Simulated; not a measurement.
**Core levels in a random alloy: Al7Ag (Al on 88 % of the Ag sites, one arrangement)**

Aim: core-level shifts of both metals in Al7Ag (Al on 88 % of the Ag sites, one arrangement), site by site. Spin–orbit coupling is left out of the bands throughout.

Program: an electronic-structure code. Level of theory: DFT, PBE, plane-wave PAW, default files, scalar-relativistic. Results are calculated unless marked as measured.

**1. Starting point**

Symmetry: Fmmm, No. 69, orthorhombic system. The conventional cell has a = 8.107 Å, b = 11.465 Å, c = 11.465 Å, α = 90.00°, β = 90.00°, γ = 90.00°. Nearest to Al lie 1 Ag at 2.87 Å and 11 Al at 2.87 Å. Nearest to Al lie 10 Al at 2.87 Å and 2 Ag at 2.87 Å. Nearest to Ag lie 11 Al at 2.87 Å and 1 Ag at 2.87 Å. Nearest to Al lie 11 Al at 2.87 Å and 1 Ag at 2.87 Å. It derives from Ag. How the cell was made: random alloy; site: Ag; solute: Al; fraction 0.875; sites picked by the rule 'random', which a small cell need not show; lattice typed at the start. Farther neighbours are not listed.

**2. Relaxing the atoms**

Atoms near a foreign or missing neighbour move off the ideal sites, so they are relaxed first.

The input, input.yaml:

```yaml
crystal:
  lattice:
    - [-4.0535173898, 4.0535173898, 4.0535173898]
    - [4.0535173898, -4.0535173898, 4.0535173898]
    - [4.0535173898, 4.0535173898, -4.0535173898]
  atoms:
    - { symbol: Al, position: [0.0, 0.25, 0.75] }
    - { symbol: Al, position: [0.0, 0.5, 0.5] }
    - { symbol: Ag, position: [0.0, 0.75, 0.25] }
    - { symbol: Ag, position: [0.25, 0.0, 0.75] }
    - { symbol: Al, position: [0.0, 0.0, 0.0] }
    - { symbol: Al, position: [0.25, 0.25, 0.5] }
    - { symbol: Al, position: [0.25, 0.5, 0.25] }
    - { symbol: Al, position: [0.5, 0.75, 0.75] }
    - { symbol: Al, position: [0.25, 0.75, 0.0] }
    - { symbol: Al, position: [0.5, 0.0, 0.5] }
    - { symbol: Al, position: [0.5, 0.25, 0.25] }
    - { symbol: Al, position: [0.75, 0.5, 0.75] }
    - { symbol: Al, position: [0.5, 0.5, 0.0] }
    - { symbol: Al, position: [0.75, 0.75, 0.5] }
    - { symbol: Al, position: [0.75, 0.0, 0.25] }
    - { symbol: Al, position: [0.75, 0.25, 0.0] }
kpoints:
  mp_grid: { grid: [4, 4, 4] }
scf:
  occupations: { method: fermi_dirac, width: 0.08 }
  n_extra_bands: 16
hamiltonian:
  xc: pbe
  pseudopotentials: { kind: paw }
output:
  forces: true
relax:
  f_tol: 0.04
  max_steps: 35
```

Command:

```sh
$ dft run input.yaml --threads 4 --pin off --max-ram 14336MiB --backend cpu --events-out ev --progress --plain --runs-dir out
```

Numbers of over 12 decimals in the logs are rounded to 6 here.

The log of the run:

```text
scf.n_extra_bands = 16 over 40 filled bands (N_el = 80.0): the run solves 56 bands
Engine: dft, x86_64-unknown-linux-gnu
Pseudopotentials: kind: paw
Pseudopotential: Al, paw, valence charge 3, recommended cutoff 420 eV (normal), Al.paw
Pseudopotential: Ag, paw, valence charge 19, recommended cutoff 420 eV (normal), Ag.paw
Functional definition: PBE
  parameter kappa = 0.804
  parameter beta = 0.066725
  exchange = pbe_x(kappa = kappa, mu = beta*pi^2/3)
  correlation = pbe_c(beta = beta)
Crystal: 16 atoms, lattice volume = 266.413 Å³
Basis set: ecut = 420 eV, 5233 PW (Γ), exchange–correlation on 96×96×96 points (8 copies of the dense FFT grid, shifted against one another)
Bands: 56, of which v1, the nominal top of the filled ones, is band 40 counted from 1 (39 counted from 0)
Symmetry: 8 space group operations
Space group: Fmmm (ITA 69), of the structure as read, at distance tolerance 6.4e-5 Å
k-points: 18 of 64
Non-local potential: Al, projectors of the file, l = 0: 2, l = 1: 2, l = 2: 1
Non-local potential: Ag, projectors of the file, l = 0: 3, l = 1: 2, l = 2: 2, l = 3: 1
PAW form: soft (Blöchl's): semilocal exchange-correlation on the pseudo side does not see the compensation charge
PAW one-centre angular grid: Al, 110 points (default); XC on 64 Gauss nodes
PAW one-centre angular grid: Ag, 590 points (default); XC on 64 Gauss nodes
Initial density: superposition of atomic densities (neutral atoms: chi_scale 0, normalization atom), corrected by the library's trained network
Initial wavefunctions: pseudopotential atomic-orbital guess
Functional: x = pbe(κ = 0.804, μ = 0.219515), c = pbe(β = 0.066725)
SCF iter   1: F=—  HF=-22706.265463 eV  |F-HF|=—  |Δ(HF+E_count)|=         —  Δρ=1.67e-3  dr2=9.27e-3  ethr=1.77e-3  ⟨swp⟩=6.8  Hψ=4213  notcnv=0  defer=9
preconditioner: auto → Kerker (q_TF=auto, 2.233 Å⁻¹)  [metal: Δε(μ)=0.009 eV  Ē_g=7.140 eV  σ=0.080 eV  W_gap=0.03  n_scr=54 (ndim 8)  ℏωp=18.2 eV  f_vac=0.000  D(μ)=6.12/eV (n_scr^D=42)]
SCF iter   2: F=—  HF=-22706.268987 eV  |F-HF|=—  |Δ(HF+E_count)|=   3.52e-3  Δρ=1.05e-3  dr2=3.48e-3  ethr=1.16e-5  ⟨swp⟩=2.2  Hψ=1580  notcnv=0  defer=17
SCF iter   3: F=—  HF=-22706.268708 eV  |F-HF|=—  |Δ(HF+E_count)|=   2.79e-4  Δρ=6.25e-4  dr2=1.19e-3  ethr=4.36e-6  ⟨swp⟩=2.4  Hψ=1691  notcnv=0  defer=17
SCF iter   4: F=—  HF=-22706.268453 eV  |F-HF|=—  |Δ(HF+E_count)|=   2.54e-4  Δρ=8.43e-5  dr2=1.23e-5  ethr=1.48e-6  ⟨swp⟩=2.4  Hψ=1587  notcnv=0  defer=17
iter 5 did not close the SCF: its close was put off for the readings that it lacked (scf_convergence_deferred on its scf_iter line)
SCF iter   5: F=-22706.268451 eV  HF=-22706.268452 eV  |F-HF|=3.42e-7  |Δ(HF+E_count)|=   1.74e-6  Δρ=2.24e-5  dr2=1.29e-6  ethr=1.54e-8  ⟨swp⟩=2.1  Hψ=1508  notcnv=0  defer=17
SCF iter   6: F=-22706.268451 eV  HF=-22706.268452 eV  |F-HF|=3.10e-8  |Δ(HF+E_count)|=   1.56e-7  Δρ=4.38e-6  dr2=6.78e-8  ethr=1.61e-9  ⟨swp⟩=1.5  Hψ=2099  notcnv=0
SCF 1 converged in 6 iterations: F = -22706.268451 eV  dr2 = 6.78e-8
  greatest PAW one-centre occupation: 1.001 electrons in one spin orbital (limit 2), on the Ag atom at site 3 (counted from 0), in its partial waves of l = 0
relax step   1: F+E_penalty+E_count = -22706.26845147 eV  Δ(F+E_penalty+E_count) = +0.000e0 eV  max|allowed force component| = 1.764e-1 eV/Å  Δτ_max = 0.0000 Å  (6 SCF iters, dr2 threshold 4.00e-5 eV, accepted)
Initial density: handed on by an earlier stage of this run
Initial wavefunctions: those handed on with the density
iter 1 solved again at ethr=7.64e-5 eV; its pass at ethr=3.10e-3 eV (dr2=6.11e-2 eV) is discarded
SCF iter   1: F=—  HF=-22706.321500 eV  |F-HF|=—  |Δ(HF+E_count)|=         —  Δρ=2.72e-3  dr2=6.13e-2  ethr=7.64e-5  ⟨swp⟩=1.1  Hψ=3199  notcnv=0  defer=58
preconditioner: auto → Kerker (q_TF=auto, 2.233 Å⁻¹)  [metal: Δε(μ)=0.062 eV  Ē_g=7.099 eV  σ=0.080 eV  W_gap=0.19  n_scr=54 (ndim 8)  ℏωp=18.2 eV  f_vac=0.000  D(μ)=6.03/eV (n_scr^D=42)]
SCF iter   2: F=—  HF=-22706.310965 eV  |F-HF|=—  |Δ(HF+E_count)|=   1.05e-2  Δρ=1.58e-3  dr2=2.26e-2  ethr=7.64e-5  ⟨swp⟩=1.0  Hψ=949  notcnv=0  defer=58
SCF iter   3: F=—  HF=-22706.305768 eV  |F-HF|=—  |Δ(HF+E_count)|=   5.20e-3  Δρ=2.88e-4  dr2=3.02e-4  ethr=2.82e-5  ⟨swp⟩=2.4  Hψ=1378  notcnv=0  defer=58
SCF iter   4: F=—  HF=-22706.305986 eV  |F-HF|=—  |Δ(HF+E_count)|=   2.18e-4  Δρ=2.18e-4  dr2=1.51e-4  ethr=3.78e-7  ⟨swp⟩=2.0  Hψ=1639  notcnv=0  defer=59
SCF iter   5: F=—  HF=-22706.305956 eV  |F-HF|=—  |Δ(HF+E_count)|=   2.98e-5  Δρ=5.04e-5  dr2=6.11e-6  ethr=1.89e-7  ⟨swp⟩=2.4  Hψ=1574  notcnv=0  defer=59
SCF iter   6: F=-22706.305954 eV  HF=-22706.305955 eV  |F-HF|=9.70e-7  |Δ(HF+E_count)|=   5.16e-7  Δρ=1.59e-5  dr2=1.27e-6  ethr=2.43e-9  ⟨swp⟩=4.0  Hψ=3032  notcnv=0
SCF 2 converged in 6 iterations: F = -22706.305954 eV  dr2 = 1.27e-6
relax step   2: F+E_penalty+E_count = -22706.30595441 eV  Δ(F+E_penalty+E_count) = -3.750e-2 eV  max|allowed force component| = 6.824e-2 eV/Å  Δτ_max = 0.0413 Å  (6 SCF iters, dr2 threshold 1.94e-6 eV, accepted)
SCF iter   1: F=—  HF=-22706.309740 eV  |F-HF|=—  |Δ(HF+E_count)|=         —  Δρ=4.73e-4  dr2=2.22e-3  ethr=3.54e-5  ⟨swp⟩=2.1  Hψ=2108  notcnv=0  defer=60
preconditioner: auto → Kerker (q_TF=auto, 2.233 Å⁻¹)  [metal: Δε(μ)=0.056 eV  Ē_g=7.115 eV  σ=0.080 eV  W_gap=0.17  n_scr=54 (ndim 8)  ℏωp=18.2 eV  f_vac=0.000  D(μ)=6.15/eV (n_scr^D=42)]
SCF iter   2: F=—  HF=-22706.309377 eV  |F-HF|=—  |Δ(HF+E_count)|=   3.63e-4  Δρ=2.88e-4  dr2=9.30e-4  ethr=2.77e-6  ⟨swp⟩=1.1  Hψ=1171  notcnv=0  defer=59
SCF iter   3: F=—  HF=-22706.309158 eV  |F-HF|=—  |Δ(HF+E_count)|=   2.19e-4  Δρ=1.26e-4  dr2=3.45e-5  ethr=1.16e-6  ⟨swp⟩=2.0  Hψ=1209  notcnv=0  defer=59
SCF iter   4: F=—  HF=-22706.309488 eV  |F-HF|=—  |Δ(HF+E_count)|=   3.30e-4  Δρ=2.21e-5  dr2=1.75e-6  ethr=4.32e-8  ⟨swp⟩=2.1  Hψ=1487  notcnv=0  defer=59
SCF iter   5: F=—  HF=-22706.309488 eV  |F-HF|=—  |Δ(HF+E_count)|=   3.14e-7  Δρ=5.70e-6  dr2=1.68e-7  ethr=2.19e-9  ⟨swp⟩=2.3  Hψ=1367  notcnv=0  defer=59
SCF iter   6: F=-22706.309488 eV  HF=-22706.309488 eV  |F-HF|=1.61e-9  |Δ(HF+E_count)|=   2.77e-8  Δρ=1.06e-6  dr2=4.04e-9  ethr=1.25e-10  ⟨swp⟩=3.9  Hψ=2832  notcnv=0
SCF 3 converged in 6 iterations: F = -22706.309488 eV  dr2 = 4.04e-9
relax step   3: F+E_penalty+E_count = -22706.30948798 eV  Δ(F+E_penalty+E_count) = -3.534e-3 eV  max|allowed force component| = 5.566e-3 eV/Å  Δτ_max = 0.0114 Å  (6 SCF iters, accepted)
SCF converged after 6 iterations
Free energy (F): -22706.309488 eV
Harris-Foulkes:  -22706.309488 eV  (|F-HF|=1.61e-9)
Internal energy: -22706.182827 eV  (E = F + TS)
E sigma→0 (E₀):  -22706.246157 eV
Entropy (-TS):   -0.126661 eV (-7.916 meV/atom)
Fermi energy:    9.176856 eV
--- Per-component energies (eV) ---
  E_band       = -613.600262
  E_kinetic    = 1369.874092
  E_local      = -8531.899868  (includes V_loc(G=0)·N_el)
  E_nonlocal   = 301.156494
  E_hartree    = 3995.987755
  E_xc         = -926.456640
  E_vxc        = -875.956665  (∫ρ·V_xc dr)
  E_paw        = -14343.198150  (= ΣΔE_a)
  E_vpaw       = -868.747227  (= ΣTr[D̂ρ^β])
  E_aug_tail   = 0.000593  (compensation charges beyond the density's cutoff)
  E_ewald      = -4571.647102
  E_smearing   = -0.126661  (= −TS)
  E_closure    = -0.000000  (closes the sum)
  Σ components = -22706.309488   (vs F -22706.309488, Δ=0.00e0)
--- Forces (eV/Å), atoms counted from 1 ---
  atom   1  Al    -0.00556556    -0.00303247     0.00000000
  atom   2  Al     0.00372075    -0.00372075     0.00396020
  atom   3  Ag    -0.00255676    -0.00255676     0.00000000
  atom   4  Ag     0.00255676     0.00255676     0.00000000
  atom   5  Al     0.00358362    -0.00358362     0.00000000
  atom   6  Al    -0.00372075     0.00372075    -0.00396020
  atom   7  Al     0.00556556     0.00303247     0.00000000
  atom   8  Al    -0.00303247    -0.00556556     0.00000000
  atom   9  Al    -0.00358362     0.00358362     0.00000000
  atom  10  Al     0.00372075    -0.00372075    -0.00396020
  atom  11  Al    -0.00285315    -0.00285315     0.00000000
  atom  12  Al     0.00285315     0.00285315     0.00000000
  atom  13  Al     0.00358362    -0.00358362     0.00000000
  atom  14  Al    -0.00372075     0.00372075     0.00396020
  atom  15  Al     0.00303247     0.00556556     0.00000000
  atom  16  Al    -0.00358362     0.00358362    -0.00000000
  max |Σ_I F_I| component: 3.04e-18 eV/Å
--- Relaxed structure (3 steps of the walk, 3 accepted, 0 SCFs on fresh bases) ---
  F+E_penalty+E_count = -22706.30948798 eV   max|allowed force component| = 5.566e-3 eV/Å
  atoms:
    - { symbol: Al, position: [-0.00298852, 0.251709, 0.748720] }
    - { symbol: Al, position: [-0.00055227, 0.497012, 0.5] }
    - { symbol: Ag, position: [-0.00356456, 0.746435, 0.242871] }
    - { symbol: Ag, position: [0.253565, 0.00356456, 0.757129] }
    - { symbol: Al, position: [-0.00250257, 0.00250257, 0.0] }
    - { symbol: Al, position: [0.250552, 0.252988, 0.500000] }
    - { symbol: Al, position: [0.252989, 0.498291, 0.251280] }
    - { symbol: Al, position: [0.501709, 0.747011, 0.748720] }
    - { symbol: Al, position: [0.252503, 0.747497, 0.0] }
    - { symbol: Al, position: [0.502988, 0.00055227, 0.5] }
    - { symbol: Al, position: [0.502259, 0.252259, 0.254519] }
    - { symbol: Al, position: [0.747741, 0.497741, 0.745481] }
    - { symbol: Al, position: [0.497497, 0.502503, 0.0] }
    - { symbol: Al, position: [0.747012, 0.749448, 0.500000] }
    - { symbol: Al, position: [0.748291, 0.00298852, 0.251280] }
    - { symbol: Al, position: [0.752503, 0.247497, 0.0] }
```

The job ended after 22 s (4 threads of Intel Xeon at 2.50GHz (Skylake/Cascade Lake), shared host; peak memory 0.82 GiB; 81 s of CPU time).

The steps of the relaxation:

```tsv
step	energy less that of the first step (eV)	largest force component (eV/Å)
1	0.0000	0.1764
2	-0.0375	0.0682
3	-0.0410	0.0056
```

Forces are held to the 8 operations that the run works with; a distortion that breaks them can't arise in this run.

The atoms that moved most (Å):

```tsv
atom	dx	dy	dz	length
Ag3	-0.029	-0.029	0.000	0.041
Ag4	0.029	0.029	0.000	0.041
Al13	0.020	-0.020	0.000	0.029
Al5	0.020	-0.020	0.000	0.029
Al9	-0.020	0.020	0.000	0.029
Al16	-0.020	0.020	0.000	0.029
Al15	0.024	-0.014	0.000	0.028
Al7	-0.014	0.024	0.000	0.028
```

Numbers from this step:

```yaml
free_energy: -22706.3095 eV
energy_at_zero_smearing: -22706.2462 eV
smearing_term_ts: 0.1267 eV
fermi_energy: 9.177 eV
symmetry_operations: 8
```

The relaxation ends 2.6 meV an atom lower, with a largest force component of 0.0056 eV/Å.

(Part 1 of 3 ends here.)

[Logs are printed without paths, hosts, clocks, repeated set-up lines and the standing remarks that a program may print on its own settings, such as how far it seeks lower states.]

[Hosts, paths, dates, database ids (printed as entryN), source tags and the programs' standing remarks are cut or masked in the printed files.]

[Maps of the electrostatic potential energy from the program leave out the sawtooth potential of an applied field or a dipole correction, so their vacuum need not be flat; work functions include it.]
